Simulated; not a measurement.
# Rutile SnO2: a series in atoms in the cell

Do the results settle as the cell grows, and how fast does the cost rise?

Computed with an electronic-structure code: Kohn-Sham DFT, PBE, PAW (set soft_2). Every run is a single point, with the atoms held where the recipe put them (cutoff of the plane-wave runs 420 eV, fixed occupations).

First member: rutile SnO2 (cell 4.737, 4.737, 3.186, 90, 90, 90), 2 x 2 x 2 conventional cells; ideal positions.

Last member: rutile SnO2 (cell 4.737, 4.737, 3.186, 90, 90, 90), 3 x 3 x 4 conventional cells; ideal positions.

The members:

```csv
atoms in the cell,reduced formula,atoms,valence electrons,k-mesh,basis,density (g/cm³)
48,SnO2,48,416,1×1×2,plane waves,7.00
72,SnO2,72,624,1×1×1,plane waves,7.00
96,SnO2,96,832,1×1×1,plane waves,7.00
216,SnO2,216,1872,1×1×1,plane waves,7.00
```

The input of the first member, without its atom lines; other members have their own cell and atoms, and may differ in mesh, basis and outputs:

```yaml
crystal:
  lattice:
    - [9.474, 0.0, 0.0]
    - [0.0, 9.474, 0.0]
    - [0.0, 0.0, 6.372]
  atoms:
    [... 48 lines ...]
kpoints:
  mp_grid: { grid: [1, 1, 2] }
hamiltonian:
  xc: pbe
scf:
  occupations: { method: fixed }
output:
  forces: true
  stress: true
  populations: true
  dos:
    method: { smearing: { sigma: 0.08 } }
    de: 0.1
    projected: { site_lists: { O: [O], Sn: [Sn] } }
  eigenvalues: true
  write_density: true
  write_potential: true
  volumetric_format: npy
```

Predict the trends along the series.

Results; charges are mean Löwdin charges in e:

```csv
atoms in the cell,energy less the largest cell's (meV/atom),pressure (GPa),r.m.s. force (eV/Å),gap (eV),q(Sn),q(O)
48,3.6,11.0,0.112,1.28,+1.76,-0.81
72,13.1,10.9,0.118,1.27,+1.76,-0.81
96,3.6,11.0,0.112,1.28,+1.76,-0.81
216,0.0,11.1,0.124,1.28,+1.75,-0.81
```

The gap is that between the highest filled and lowest empty Kohn-Sham level on the run's k-points, and semilocal functionals tend to put gaps under measured ones. The projection misses up to 0.044 e an atom, so the charges add up to more than the cell's charge.

Bonds in each cell, which the recipe sets and DFT didn't move; cutoffs follow each cell's own g(r) within set bounds (mean length in Å, and neighbours of the second kind about the first):

```csv
atoms in the cell,O-Sn length,O-Sn count
48,2.053,3.00
72,2.053,3.00
96,2.053,3.00
216,2.053,3.00
```

Cost on 8 threads of Arm Neoverse V1, shared host:

```csv
atoms in the cell,atoms,basis,k-mesh,SCF cycles,time,host memory (GiB),Δ force from the first basis (meV/Å)
48,48,plane waves,1×1×2,7,6.9 s,1.6,-
48,48,support functions,1×1×2,11,39 s,2.1,0.54
72,72,plane waves,1×1×1,6,7.8 s,1.2,-
72,72,support functions,1×1×1,11,49 s,3.1,1.0
96,96,plane waves,1×1×1,7,15 s,1.8,-
96,96,support functions,1×1×1,11,65 s,4.0,0.59
216,216,plane waves,1×1×1,7,1.9 min,6.2,-
```

The force difference holds the basis error of the plane-wave run too, whose cutoff is lower than the one behind the functions' grid. Times include the outputs that each run asked for, on hosts shared with other jobs.

**Reading.** The energy per atom of the smallest cell lies 3.6 meV above that of the largest; what changes from cell to cell is the k-sampling (alike in some members). The two largest cells differ by 3.6 meV/atom. The gap lies between 1.27 and 1.28 eV, with no steady trend; some meshes are coarse and needn't hold the band edges. The pressure stays at 11 GPa. Support functions take 4.2 to 6.2 times the wall time of plane waves (the times hold unlike extra outputs; shared hosts, so rough). Along some axis the sampled length (cell times mesh) is the same in the first and the last member, so the sampling there doesn't improve.

[Logs are printed without paths, hosts, clocks, repeated set-up lines and the standing remarks that a program may print on its own settings, such as how far it seeks lower states.]

[Hosts, paths, dates, database ids (printed as entryN), source tags and the programs' standing remarks are cut or masked in the printed files.]
